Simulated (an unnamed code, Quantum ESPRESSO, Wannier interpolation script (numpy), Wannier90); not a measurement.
# Do two codes agree on the Hall response of 1T CrSe2 monolayer?, part 3 of 3

The same cell of 1T CrSe2 monolayer goes through two programs. Which numbers are robust?

unnamed code, and Quantum ESPRESSO with Wannier90; PBE, plane waves, spinors with spin–orbit coupling; Wannier interpolation.

So far. Step 7 (Interpolation on dense meshes): On the meshes from coarse to fine the spin Hall component z:xy at 100 K reads -0.026, -0.037 and -0.040 (hbar/e) e²/h. The value is small, and the last step changes it by about 0.003. Step 8 (The state with spin–orbit coupling, Quantum ESPRESSO): The run ends ferromagnetic, in the typed pattern.

### Step 12. Interpolation on dense meshes

Level of this step: Wannier interpolation of PBE plane-wave DFT on spinors with spin-orbit coupling, PseudoDojo norm-conserving fully relativistic potentials; rigid bands, intrinsic parts; majority spin along the axis (Wannier interpolation script (numpy)).

The same sums are made on Wannier90's model.

A script takes Wannier90's subspace and gauge as they are, with no iterations of its own, and reads the exact spin matrices. Pairs of states closer than 0.02 eV are damped in the spin and orbital sums (the key broadening serves the optics alone). Meshes are rounded to multiples of the Wannier mesh, and the results are averaged over the point group, which imposes its zeros and equalities. The cell holds 16.0 Å along the normal, vacuum included. Logs give S/cm of that cell; tables and results give the sheet's conductance, and components with a current or field along the normal have no meaning. The axis is that of the majority spin, which the programs print as a positive magnetization.

Input file berry.in:

```
seed = w
model = wannier90
reduce_mesh = true
fermi_energy = 0.34786
temperature = 100
threads = 4
electrons = 18
moments = -0.000 0.000 2.463  0.000 -0.000 -0.159  0.000 -0.000 -0.159
meshes = 55 55 1  115 115 1  175 175 1
outer_window = -13.72 21.48
frozen_window = -13.72 3.35
broadening = 0.1
plane = -0.5 -0.5 -0.0  1 0 0  0 1 0
plane_points = 61
node_window = 0.2
node_mesh = 14
```

On the command line:

```console
$ python berry.py berry.in
```

Output:

```text
Wannier interpolation of Berry-phase quantities

 bands 94, functions 28, k-points 25 (5 5 1), neighbours 8
 states in the outer window: 81 to 92; frozen: 23 to 25
 subspace: Omega_I = 30.0164 A^2 [...]; least singular value of the projections 3.65e-01; [...]; share on the trial orbitals 0.9687
 total spread 40.1400 A^2
   n      centre (A)                     spread (A^2)
   1    0.0000    0.0000    7.9950     2.2658
   2    0.0000    0.0000    7.9950     2.4666
   3    0.0000    0.0000    7.9950     0.7342
   4    0.0000    0.0000    7.9950     1.0603
   5    0.0000    0.0000    7.9950     0.7460
   6    0.0000    0.0000    7.9950     0.9056
[...]
sums are averaged over 12 operations of the point group (6 with time reversal)
 Fermi level of the model for 18 electrons at 100 K: 0.3270 eV (-21 meV from the typed one)
 model ready after 1 s

 anomalous Hall conductivity at the Fermi level (S/cm)
   mesh            T = 0: yz          zx          xy    |  T: yz          zx          xy       seconds   points summed
   55   55    1          0.0         0.0       170.7  |         0.0         0.0       173.7       1.1      3025
  115  115    1          0.0         0.0       166.1  |         0.0         0.0       170.0       0.6      1400
  175  175    1          0.0         0.0       169.2  |         0.0         0.0       171.4       1.1      3000
 mesh 55 55 1: spin Hall z:xy x:yz y:zx      -7.4      -3.5      -5.0; orbital     119.8     -38.7     146.8; Nernst   0.000   0.000   0.270
 mesh 115 115 1: spin Hall z:xy x:yz y:zx      -9.0      -3.5      -5.1; orbital     116.4     -38.7     148.7; Nernst   0.000   0.000   0.236
 mesh 175 175 1: spin Hall z:xy x:yz y:zx      -8.9      -3.5      -5.1; orbital     117.3     -38.7     148.0; Nernst   0.000   0.000   0.234
 largest part removed by the averaging on the shifted mesh 55 55 1 (noise of model and mesh): ahc 0, shc 0, ohc 3

 at the Fermi level, T = 100 K: states below 18.000, density of states 2.552 /eV a cell
 anomalous Nernst conductivity yz zx xy (A/(m K)):     0.000     0.000     0.234
 plasma energies xx yy zz (eV):    1.931    1.931    0.000
 spin moment of the model (muB):    0.000    0.000    2.209
 orbital moment about the atoms (muB):   0.0000   0.0000  -0.0325
 spin Hall conductivity ((hbar/e) S/cm); rows current, columns field
   x        15.3        0.0        0.0
             0.0      -15.3       -3.5
             0.0        5.1        0.0
   y         0.0      -15.3        3.5
           -15.3        0.0        0.0
            -5.1        0.0        0.0
   z         0.0       -8.9        0.0
             8.9        0.0        0.0
             0.0        0.0        0.0
 orbital (atom-centred) Hall conductivity ((hbar/e) S/cm); rows current, columns field
   x       155.2        0.0        0.0
             0.0     -155.2      -38.7
             0.0     -148.0        0.0
   y         0.0     -155.2       38.7
          -155.2        0.0        0.0
           148.0        0.0        0.0
   z         0.0      117.3        0.0
          -117.3        0.0        0.0
             0.0        0.0        0.0
[...]
curvature map on 61 x 61 points: largest |Omega| x y z (A^2)        0.2        0.2       47.8

 touching points of neighbouring bands within 0.2 eV: 0 found (0 s; the search isn't exhaustive)
    k (fractional)              lower band  E-EF (eV)  Chern number

 done after 6 s
```

It took 5.9 s on 4 threads of Arm Neoverse V2, shared host; peak memory 0.19 GiB; 14 s of CPU time.

Counting electrons on the dense mesh moves the Fermi energy by -21 meV from the typed one; the mesh and smearing of the self-consistent run and the miss of the model all enter. All sums of the script use the moved value.

The model follows the run's bands within 1.5 eV of the Fermi energy to 9.3 meV r.m.s. and 40 meV at worst, inside the 50 and 400 meV that were set as limits.

On the meshes from coarse to fine the Hall conductance at 100 K reads 0.717, 0.702 and 0.707 e²/h. The last step changes it by under 1 %, so at the Fermi energy the sum has settled for this model.

On the meshes from coarse to fine the spin Hall component z:xy at 100 K reads -0.031, -0.037 and -0.037 (hbar/e) e²/h. The value is small.

### Step 13. Side by side

Potentials: norm-conserving in the unnamed code, norm-conserving in Quantum ESPRESSO (the same PseudoDojo files). Cutoffs 1020 and 1088.5 eV, self-consistent meshes 7×7×1 and 7×7×1, smearing 0.05 and 0.136 eV.

```csv
quantity,unnamed code,Quantum ESPRESSO
"Hall conductivity, xy (e²/h)",0.719,0.707
"Nernst conductivity, xy (nA/K)",0.373,0.374
spin Hall conductivity ((hbar/e) e²/h),-0.04,-0.037
"miss along the path near the Fermi energy, r.m.s. (eV)",0.01124,0.0093
```

The runs together. The anomalous Hall conductivity by shift of the Fermi energy, zero at the neutral filling:

| shift of the Fermi energy (eV) | unnamed code (e²/h) | Quantum ESPRESSO (e²/h) |
| --- | --- | --- |
| -1.50 | 1.29 | 1.24 |
| -1.35 | -1.09 | -0.902 |
| -1.20 | 0.403 | -0.208 |
| -1.05 | -3.38 | -3.27 |
| -0.95 | 1.18 | 1.38 |
| -0.80 | -0.642 | -0.607 |
| -0.65 | 0.161 | 0.124 |
| -0.50 | 0.569 | 0.616 |
| -0.35 | 0.463 | 0.475 |
| -0.20 | 0.266 | 0.272 |
| -0.05 | 0.965 | 0.972 |
| 0.00 | 0.719 | 0.707 |
| 0.05 | 0.558 | 0.543 |
| 0.20 | 0.425 | 0.38 |
| 0.35 | 0.397 | 0.361 |
| 0.50 | 0.148 | 0.115 |
| 0.65 | -0.308 | -0.328 |
| 0.80 | -0.66 | -0.693 |
| 0.95 | -0.49 | -0.465 |
| 1.05 | -0.132 | -0.135 |
| 1.20 | -0.006 | -0.005 |
| 1.35 | -0.009 | -0.008 |
| 1.50 | 0.312 | 0 |

### Step 14. Size in conductance quanta

The log gives 171.4 S/cm for a cell 15.99 Å high. A sheet's conductance is that value times the height: 171.4 S/cm × 15.99×10⁻⁸ cm = 2.741×10⁻⁵ S. One quantum is e²/h = 3.874×10⁻⁵ S, so the sheet carries 0.707 e²/h, whatever the vacuum.

### Step 15. Outcome

| Property | Result |
| --- | --- |
| Hall conductivity, xy, the unnamed code | 0.719 e²/h |
| Hall conductivity, xy, Quantum ESPRESSO | 0.707 e²/h |
| spin Hall conductivity, the unnamed code | -0.04 (hbar/e) e²/h |
| spin Hall conductivity, Quantum ESPRESSO | -0.037 (hbar/e) e²/h |

**Reading.** The Hall conductivities, 0.719 and 0.707, differ by 1.7 % of the larger. At the Fermi energy the spin Hall values are small in both programs, -0.04 and -0.037. A shift of the Fermi energy by ±0.1 eV moves the largest component of the unnamed-code model between 0.454 and 1.32 e²/h, so doping, disorder or another functional can change it much. Leaving out the off-diagonal position elements (the tight-binding limit) moves the Hall vector by 0.11 %. Over the scan the two curves (xy) lie furthest apart at a shift of -1.00 eV (-1.03 against -2.11), which is 32 % of the larger curve's peak; it is a single point of the scan and may be an artefact of the mesh. Both models are summed by one script on like meshes, so this tests the states and the Wannier functions, not the sum. The spin operators differ too: projected for the unnamed code, exact for Quantum ESPRESSO. The self-consistent runs give net moments of 2.27 and 2.26 μB a cell. In the results only the spin Hall component with the spin along the moments is given; where spin–orbit splittings are small, it also hangs on the damping of close pairs (0.02 eV here). Only the intrinsic part is computed; wherever there are carriers, scattering adds side-jump and skew parts of either sign. The typed magnetic state was kept; it was not shown to be the lowest, and a real sample may order otherwise.

[Logs and program files are shortened in this print: banners, set-up blocks, solver, clock and traceback lines can be left out without a mark of their own.]

[Logs are printed without paths, hosts, clocks, repeated set-up lines and the standing remarks that a program may print on its own settings, such as how far it seeks lower states.]

[Hosts, paths, dates, database ids (printed as entryN), source tags and the programs' standing remarks are cut or masked in the printed files.]

[Where a cell is said to come from a database of computed structures, the database is the Materials Project.]

[Lattice constants of own cells that a recipe calls measured were typed without a cited source.]

[This study's Quantum ESPRESSO runs used version 7.5.]
